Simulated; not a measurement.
**Gaps and decay in NaH/NaF stacks**

Wanted: band edges and complex bands along the stacking of NaH/NaF. The crystals are NaH rock salt(001) and NaF rock salt(001), on a common net of side 3.422 Å (+0.0 % and +3.0 % against typed lattice constants near PBE's). Layer spacings come from each crystal relaxed along the normal on that net, and the joins take the mean spacing. The stacks are then relaxed. The first steps treat the bulk crystals alone.

Calculated with an electronic-structure code; PBE DFT, plane waves, PAW files, in the first sound run; inputs show where later runs differ.

## 1. Starting point

It takes space group Fm-3m (No. 225, cubic). Conventional cell: a = 4.840 Å, b = 4.840 Å, c = 4.840 Å, α = 90.00°, β = 90.00°, γ = 90.00°. Nearest to H lie 6 Na at 2.42 Å. Na has 6 H at 2.42 Å nearest. Farther neighbours are not listed.

Structure file:

```cif
data_structure
_symmetry_space_group_name_H-M 'Fm-3m'
_symmetry_Int_Tables_number 225
_cell_length_a 4.8398
_cell_length_b 4.8398
_cell_length_c 4.8398
_cell_angle_alpha 90.000
_cell_angle_beta 90.000
_cell_angle_gamma 90.000
_cell_volume 113.36
loop_
_atom_site_label
_atom_site_type_symbol
_atom_site_symmetry_multiplicity
_atom_site_Wyckoff_symbol
_atom_site_fract_x
_atom_site_fract_y
_atom_site_fract_z
_atom_site_occupancy
H1 H 4 a 0.00000 0.00000 0.00000 1
Na1 Na 4 b 0.00000 0.50000 0.00000 1
```

## 2. Relaxing along the normal, strain -0.0001, crystal NaH rock salt(001)

The crystal is held to the common net and relaxed along the normal.

input.yaml reads:

```yaml
crystal:
  lattice:
    - [3.422, 0.0, 0.0]
    - [0.0, 3.422, 0.0]
    - [0.0, 0.0, 4.8403928327]
  atoms:
    - { symbol: H, position: [0.0, 0.0, 0.0] }
    - { symbol: Na, position: [0.5, 0.5, 0.0] }
    - { symbol: H, position: [0.5, 0.5, 0.5] }
    - { symbol: Na, position: [0.0, 0.0, 0.5] }
kpoints:
  mp_grid: { grid: [8, 8, 6] }
scf:
  occupations: { method: fixed }
  max_iter: 120
hamiltonian:
  xc: pbe
output: {}
relax:
  f_tol: 0.01
  max_steps: 40
  cell: { fix: [a, b, angles] }
```

On the command line:

```sh
$ dft run input.yaml --threads 4 --pin off --max-ram 10240MiB --backend cpu --events-out ev --progress --plain --runs-dir out
```

Numbers of over 12 decimals in the logs are rounded to 6 here.

Output:

```text
Engine: dft, aarch64-unknown-linux-gnu
Pseudopotentials: kind: paw
Pseudopotential: H, paw, valence charge 1, recommended cutoff 420 eV (normal), H.paw
Pseudopotential: Na, paw, valence charge 9, recommended cutoff 420 eV (normal), Na.paw
Functional definition: PBE
  parameter kappa = 0.804
  parameter beta = 0.066725
  exchange = pbe_x(kappa = kappa, mu = beta*pi^2/3)
  correlation = pbe_c(beta = beta)
Crystal: 4 atoms, lattice volume = 56.681 Å³
Basis set: ecut = 420 eV, 1093 PW (Γ), exchange–correlation on 48×48×72 points (8 copies of the dense FFT grid, shifted against one another)
Bands: 14, of which v1, the nominal top of the filled ones, is band 10 counted from 1 (9 counted from 0)
Symmetry: 32 space group operations
Space group: I4/mmm (ITA 139), of the structure as read, at distance tolerance 3.8e-5 Å
k-points: 60 of 384
Non-local potential: H, projectors of the file, l = 0: 2, l = 1: 1
Non-local potential: Na, projectors of the file, l = 0: 3, l = 1: 2, l = 2: 1
PAW form: soft (Blöchl's): semilocal exchange-correlation on the pseudo side does not see the compensation charge
PAW one-centre angular grid: H, 110 points (default); XC on 64 Gauss nodes
PAW one-centre angular grid: Na, 110 points (default); XC on 64 Gauss nodes
Initial density: superposition of atomic densities (neutral atoms: chi_scale 0, normalization atom), corrected by the library's trained network
Initial wavefunctions: pseudopotential atomic-orbital guess
Functional: x = pbe(κ = 0.804, μ = 0.219515), c = pbe(β = 0.066725)
SCF iter   1: F=—  HF=-3005.361761 eV  |F-HF|=—  |Δ(HF+E_count)|=         —  Δρ=4.11e-4  dr2=4.36e-5  ethr=1.77e-3  ⟨swp⟩=3.9  Hψ=3414  notcnv=0  defer=102
preconditioner: auto → none  [insulator: Δε(μ)=3.744 eV  Ē_g=8.194 eV  n_scr=14 (ndim 8)  ℏωp=9.9 eV  f_vac=0.000  ε∞_Penn≈2.4]
SCF iter   2: F=—  HF=-3005.361027 eV  |F-HF|=—  |Δ(HF+E_count)|=   7.34e-4  Δρ=4.62e-4  dr2=1.08e-4  ethr=2.18e-7  ⟨swp⟩=3.0  Hψ=2150  notcnv=0  defer=118
SCF iter   3: F=—  HF=-3005.361039 eV  |F-HF|=—  |Δ(HF+E_count)|=   1.23e-5  Δρ=2.21e-4  dr2=2.33e-5  ethr=2.18e-7  ⟨swp⟩=2.0  Hψ=959  notcnv=0  defer=118
SCF iter   4: F=—  HF=-3005.361063 eV  |F-HF|=—  |Δ(HF+E_count)|=   2.42e-5  Δρ=5.56e-5  dr2=1.27e-6  ethr=1.16e-7  ⟨swp⟩=2.0  Hψ=960  notcnv=0  defer=120
SCF iter   5: F=—  HF=-3005.361063 eV  |F-HF|=—  |Δ(HF+E_count)|=   1.67e-7  Δρ=1.80e-5  dr2=1.38e-7  ethr=6.34e-9  ⟨swp⟩=2.0  Hψ=959  notcnv=0  defer=120
SCF iter   6: F=-3005.361063 eV  HF=-3005.361063 eV  |F-HF|=8.46e-9  |Δ(HF+E_count)|=   4.44e-8  Δρ=5.56e-6  dr2=1.41e-8  ethr=5.00e-10  ⟨swp⟩=3.2  Hψ=2298  notcnv=0
SCF 1 converged in 6 iterations: F = -3005.361063 eV  dr2 = 1.41e-8
  greatest PAW one-centre occupation: 0.999 electrons in one spin orbital (limit 2), on the Na atom at site 3 (counted from 0), in its partial waves of l = 0
relax step   1: F+E_penalty+E_count = -3005.36106296 eV  Δ(F+E_penalty+E_count) = +0.000e0 eV  max|allowed force component| = 4.505e-29 eV/Å  Δτ_max = 0.0000 Å  P = -0.112 GPa  Ω = 56.681 Å³  fix = [a, b, alpha, beta, gamma]  reactions: a -0.110, b -0.110 GPa  (6 SCF iters, dr2 threshold 1.00e-7 eV, accepted)
Crystal: 4 atoms, lattice volume = 56.586 Å³
Initial density: handed on by an earlier stage of this run
Initial wavefunctions: those handed on with the density
iter 1 solved again at ethr=3.54e-8 eV; its pass at ethr=3.10e-3 eV (dr2=7.07e-6 eV) is discarded
SCF iter   1: F=—  HF=-3005.361093 eV  |F-HF|=—  |Δ(HF+E_count)|=         —  Δρ=1.06e-4  dr2=7.18e-6  ethr=3.54e-8  ⟨swp⟩=2.0  Hψ=4421  notcnv=0  defer=71
preconditioner: auto → none  [insulator: Δε(μ)=3.759 eV  Ē_g=8.209 eV  n_scr=14 (ndim 8)  ℏωp=9.9 eV  f_vac=0.000  ε∞_Penn≈2.4]
SCF iter   2: F=—  HF=-3005.361149 eV  |F-HF|=—  |Δ(HF+E_count)|=   5.56e-5  Δρ=3.11e-5  dr2=6.68e-7  ethr=3.54e-8  ⟨swp⟩=2.4  Hψ=1202  notcnv=0  defer=71
SCF iter   3: F=-3005.361149 eV  HF=-3005.361149 eV  |F-HF|=1.11e-8  |Δ(HF+E_count)|=   5.01e-8  Δρ=6.49e-6  dr2=1.72e-8  ethr=1.69e-10  ⟨swp⟩=3.0  Hψ=3136  notcnv=0
SCF 2 converged in 3 iterations: F = -3005.361149 eV  dr2 = 1.72e-8
relax step   2: F+E_penalty+E_count = -3005.36114867 eV  Δ(F+E_penalty+E_count) = -8.570e-5 eV  max|allowed force component| = 1.067e-29 eV/Å  Δτ_max = 0.0000 Å  P = -0.073 GPa  Ω = 56.586 Å³  energy of the carried Pulay correction = +3.847e-5 eV  fix = [a, b, alpha, beta, gamma]  reactions: a -0.089, b -0.089 GPa  (3 SCF iters, dr2 threshold 3.38e-8 eV, accepted)
Initial wavefunctions: pseudopotential atomic-orbital guess (no wavefunctions were taken with the density)
iter 1 solved again at ethr=4.02e-7 eV; its pass at ethr=3.10e-3 eV (dr2=8.04e-5 eV) is discarded
SCF iter   1: F=—  HF=-3005.361046 eV  |F-HF|=—  |Δ(HF+E_count)|=         —  Δρ=1.09e-5  dr2=3.72e-8  ethr=4.02e-7  ⟨swp⟩=2.9  Hψ=5518  notcnv=0  defer=107
eigensolver tolerance schedule: the retry pair's looser diagonalisation over-reported the residual by 2164.19 of it (diagonalisation noise at 0.39 of the residual, at the tolerance the schedule requests for it); recorded, not acted on — ethr = c·dr2/N_el stays at c = 1.0e-1
preconditioner: auto → none  [insulator: Δε(μ)=3.757 eV  Ē_g=8.208 eV  n_scr=14 (ndim 8)  ℏωp=9.9 eV  f_vac=0.000  ε∞_Penn≈2.4]
SCF iter   2: F=—  HF=-3005.361105 eV  |F-HF|=—  |Δ(HF+E_count)|=   5.90e-5  Δρ=4.39e-6  dr2=5.87e-9  ethr=1.86e-10  ⟨swp⟩=2.5  Hψ=1477  notcnv=0  defer=69
SCF iter   3: F=—  HF=-3005.361105 eV  |F-HF|=—  |Δ(HF+E_count)|=   1.07e-8  Δρ=2.12e-6  dr2=1.05e-9  ethr=2.93e-11  ⟨swp⟩=2.0  Hψ=960  notcnv=0  defer=69
SCF iter   4: F=-3005.361105 eV  HF=-3005.361105 eV  |F-HF|=9.09e-13  |Δ(HF+E_count)|=   3.56e-9  Δρ=2.89e-7  dr2=2.58e-11  ethr=1.00e-12  ⟨swp⟩=3.0  Hψ=3358  notcnv=0
SCF 3 converged in 4 iterations: F = -3005.361105 eV  dr2 = 2.58e-11
relax step   3: F+E_penalty+E_count = -3005.36110536 eV  Δ(F+E_penalty+E_count) = +4.331e-5 eV  max|allowed force component| = 1.387e-29 eV/Å  Δτ_max = 0.0000 Å  P = -0.074 GPa  Ω = 56.586 Å³  fix = [a, b, alpha, beta, gamma]  reactions: a -0.089, b -0.089 GPa  stress off target by 4.35e-2 GPa on what of the cell is left free  SCF on the basis re-selected at this cell (its energy is not comparable with the rows above)  (4 SCF iters)
basis re-selected at this cell: Δ(F+E_penalty+E_count) = +4.331e-5 eV, ΔP = -0.000 GPa vs the last step (what re-selecting the basis moved, of the pressure what is left beyond the Pulay correction that the steps carried, after the strain that the cell walked since its last selection, with what the two solves' SCF thresholds leave and, on support functions, any second-order correction that the steps lacked; it is no m [...]
SCF converged after 4 iterations
Free energy (F): -3005.361105 eV
Harris-Foulkes:  -3005.361105 eV  (|F-HF|=9.09e-13)
Internal energy: -3005.361105 eV  (E = F + TS)
E sigma→0 (E₀):  -3005.361105 eV
Fermi energy:    0.812431 eV
--- Per-component energies (eV) ---
  E_band       = -454.878873
  E_kinetic    = 268.290395
  E_local      = -2659.546085  (includes V_loc(G=0)·N_el)
  E_nonlocal   = 233.078704
  E_hartree    = 953.889735
  E_xc         = -96.349742
  E_vxc        = -123.922029  (∫ρ·V_xc dr)
  E_paw        = -527.119730  (= ΣΔE_a)
  E_vpaw       = -80.557542  (= ΣTr[D̂ρ^β])
  E_aug_tail   = -0.001861  (compensation charges beyond the density's cutoff)
  E_ewald      = -1177.602522
  E_smearing   = -0.000000  (= −TS)
  E_closure    = 0.000000  (closes the sum)
  Σ components = -3005.361105   (vs F -3005.361105, Δ=0.00e0)
--- Forces (eV/Å), atoms counted from 1 ---
  atom   1  H     -0.00000000    -0.00000000     0.00000000
  atom   2  Na     0.00000000    -0.00000000     0.00000000
  atom   3  H     -0.00000000     0.00000000     0.00000000
  atom   4  Na     0.00000000     0.00000000    -0.00000000
  max |Σ_I F_I| component: 3.00e-29 eV/Å
--- Stress (GPa, compression-positive) ---
       -0.088811      -0.000000      -0.000000
       -0.000000      -0.088811       0.000000
       -0.000000       0.000000      -0.043500
  P = ⅓ Tr σ = -0.0737 GPa (-0.737 kbar)
--- Relaxed structure (2 steps of the walk, 2 accepted, 1 SCFs on fresh bases) ---
  F+E_penalty+E_count = -3005.36110536 eV   max|allowed force component| = 1.387e-29 eV/Å   (the final SCF, on the basis selected at the relaxed cell)
  cell:  # Å, volume = 56.5864 Å³
    - [3.422, 0, 0]
    - [0, 3.422, 0]
    - [0, 0, 4.832276]
  atoms:
    - { symbol: H, position: [0.0, 0.0, 0.0] }
    - { symbol: Na, position: [0.500000, 0.500000, 0.0] }
    - { symbol: H, position: [0.500000, 0.500000, 0.500000] }
    - { symbol: Na, position: [0.0, 0, 0.500000] }
```

It took 1.6 s on 4 threads of Arm Neoverse V1, shared host; peak memory 0.33 GiB; 5.2 s of CPU time.

The steps of the relaxation:

```tsv
step	energy less that of the first step (eV)	largest force component (eV/Å)	pressure (GPa)	volume (Å³)
1	0.0000	0.0000	-0.11	56.68
2	-0.0001	0.0000	-0.07	56.59
3*	0.0000	0.0000	-0.07	56.59
```

Relaxation steps marked * repeat the geometry before them on a plane-wave basis chosen anew for their cell, so energy and pressure can jump there.

The run keeps the 32 symmetry operations that it works with, so distortions that break them were not tested.

```tsv
cell as run	before	after	change
a (Å)	3.422	3.422	+0.0 %
b (Å)	3.422	3.422	+0.0 %
c (Å)	4.840	4.832	-0.2 %
volume (Å³/atom)	14.17	14.15	-0.2 %
```

Final coordinates:

```xyz
4
Lattice="3.4220 0.0000 0.0000 0.0000 3.4220 0.0000 0.0000 0.0000 4.8323" Properties=species:S:1:pos:R:3 pbc="T T T"
H     0.0000    0.0000    0.0000
Na    1.7110    1.7110    0.0000
H     1.7110    1.7110    2.4161
Na    0.0000    0.0000    2.4161
```

This step gave:

```yaml
free_energy: -3005.3611 eV
fermi_energy: 0.8124 eV
pressure: -0.07371 GPa
```

The cell shrank by 0.2 % in volume.

## 3. Band edges, strain -0.0001, crystal NaH rock salt(001)

The band edges of this cell are searched, off the mesh as well.

Edit input.yaml of step 2 so:

```diff
@@ -4,3 +4,3 @@
     - [0.0, 3.422, 0.0]
-    - [0.0, 0.0, 4.8403928327]
+    - [0.0, 0.0, 4.8322762981]
   atoms:
@@ -12,2 +12,3 @@
   mp_grid: { grid: [8, 8, 6] }
+  band_path: { path: [VBM, CBM], npoints: 24 }
 scf:
@@ -17,6 +18,7 @@
   xc: pbe
-output: {}
-relax:
-  f_tol: 0.01
-  max_steps: 40
-  cell: { fix: [a, b, angles] }
+output:
+  eigenvalues: true
+checkpoint:
+  write: NaH.run
+  compress: false
+  write_wavefunctions: false
```

Output:

```text
[...]
Crystal: 4 atoms, lattice volume = 56.586 Å³
Basis set: ecut = 420 eV, 1093 PW (Γ)
Bands: 14, of which v1, the nominal top of the filled ones, is band 10 counted from 1 (9 counted from 0)
Symmetry: 32 space group operations
[...]
k-points: 60 of 384
[...]
SCF iter   1: F=—  HF=-3005.361758 eV  |F-HF|=—  |Δ(HF+E_count)|=         —  Δρ=4.11e-4  dr2=4.34e-5  ethr=1.77e-3  ⟨swp⟩=3.9  Hψ=3416  notcnv=0  defer=103
[...]
SCF iter   6: F=-3005.361017 eV  HF=-3005.361017 eV  |F-HF|=2.09e-8  |Δ(HF+E_count)|=   8.87e-8  Δρ=8.72e-6  dr2=3.53e-8  ethr=5.00e-10  ⟨swp⟩=5.3  Hψ=2885  notcnv=0
SCF 1 converged in 6 iterations: F = -3005.361017 eV  dr2 = 3.53e-8
[...]
NSCF: frozen V_eff on 40 k-points
[...]
SCF converged after 6 iterations
Free energy (F): -3005.361017 eV
[...]
Internal energy: -3005.361017 eV  (E = F + TS)
E sigma→0 (E₀):  -3005.361017 eV
Fermi energy:    0.812137 eV
[...]
--- Band table (eV; the first three rows and the last of 60) ---
  k-point 0: bands = [... 6 lower, -21.2991, -21.2985, -2.7906, 0.6420, 5.4501, 10.8262, 11.2094, 11.4495]
  k-point 1: bands = [... 6 lower, -21.3012, -21.3012, -2.6317, 0.2563, 5.9085, 10.7377, 11.0028, 11.5910]
  k-point 2: bands = [... 6 lower, -21.3069, -21.3069, -2.1700, -0.5777, 6.9779, 9.6217, 11.5321, 12.0182]
  k-point 59: bands = [... 6 lower, -21.3321, -21.3321, 0.8102, 0.8102, 6.8284, 6.8284, 6.8284, 6.8284]
```

Wall time 1.9 s (4 threads); peak memory 0.31 GiB; 5.7 s of CPU time.

This step gave:

* free energy: -3005.3610 eV
* Fermi energy: 0.8121 eV
* gap on the k-mesh: 3.757 eV
* gap on path: 3.757 eV, by band count; negative where bands overlap
* edge places on path: 0, 0.9188 1/A along the path

The electronic bands at the labelled points (eV, zero at the Fermi level (highest filled level under fixed occupations); v1 is the highest filled band, c1 the lowest empty one):

```tsv
point	v2	v1	c1	c2	c3
VBM	-2.32	0.00	5.97	6.07	7.55
halfway	-1.72	-0.48	4.54	5.74	7.81
CBM	-0.86	-0.86	3.76	3.76	10.76
```

The electronic bands as a text plot (rows in eV, shown from -2.3 to 6.9 only; labels by their first letter):

```
    6.7 |             +++++++++
    6.3 |      +++++++         ++
    5.9 |++++++++                +++++
    5.5 |        +++++++              +++
    5.1 |               +++++            ++++
    4.8 |                    +++++++         ++
    4.4 |                           +++++++++  +++++
    4.0 |                                    ++++++++++++++++
    3.6 |                                                  ++++++
    3.2 |
    2.8 |
    2.5 |
    2.1 |
    1.7 |
    1.3 |
    0.9 |
    0.6 |
    0.2 |******
   -0.2 |      ******************
   -0.6 |                        *********************
   -1.0 |                                         ***************
   -1.4 |                                *********
   -1.7 |                      **********
   -2.1 |**********************
         V                                                      C
```

The searched edges give 3.76 eV, as on the mesh.

(Part 1 of 4 ends here.)

[Logs are printed without paths, hosts, clocks, repeated set-up lines and the standing remarks that a program may print on its own settings, such as how far it seeks lower states.]

[Hosts, paths, dates, database ids (printed as entryN), source tags and the programs' standing remarks are cut or masked in the printed files.]
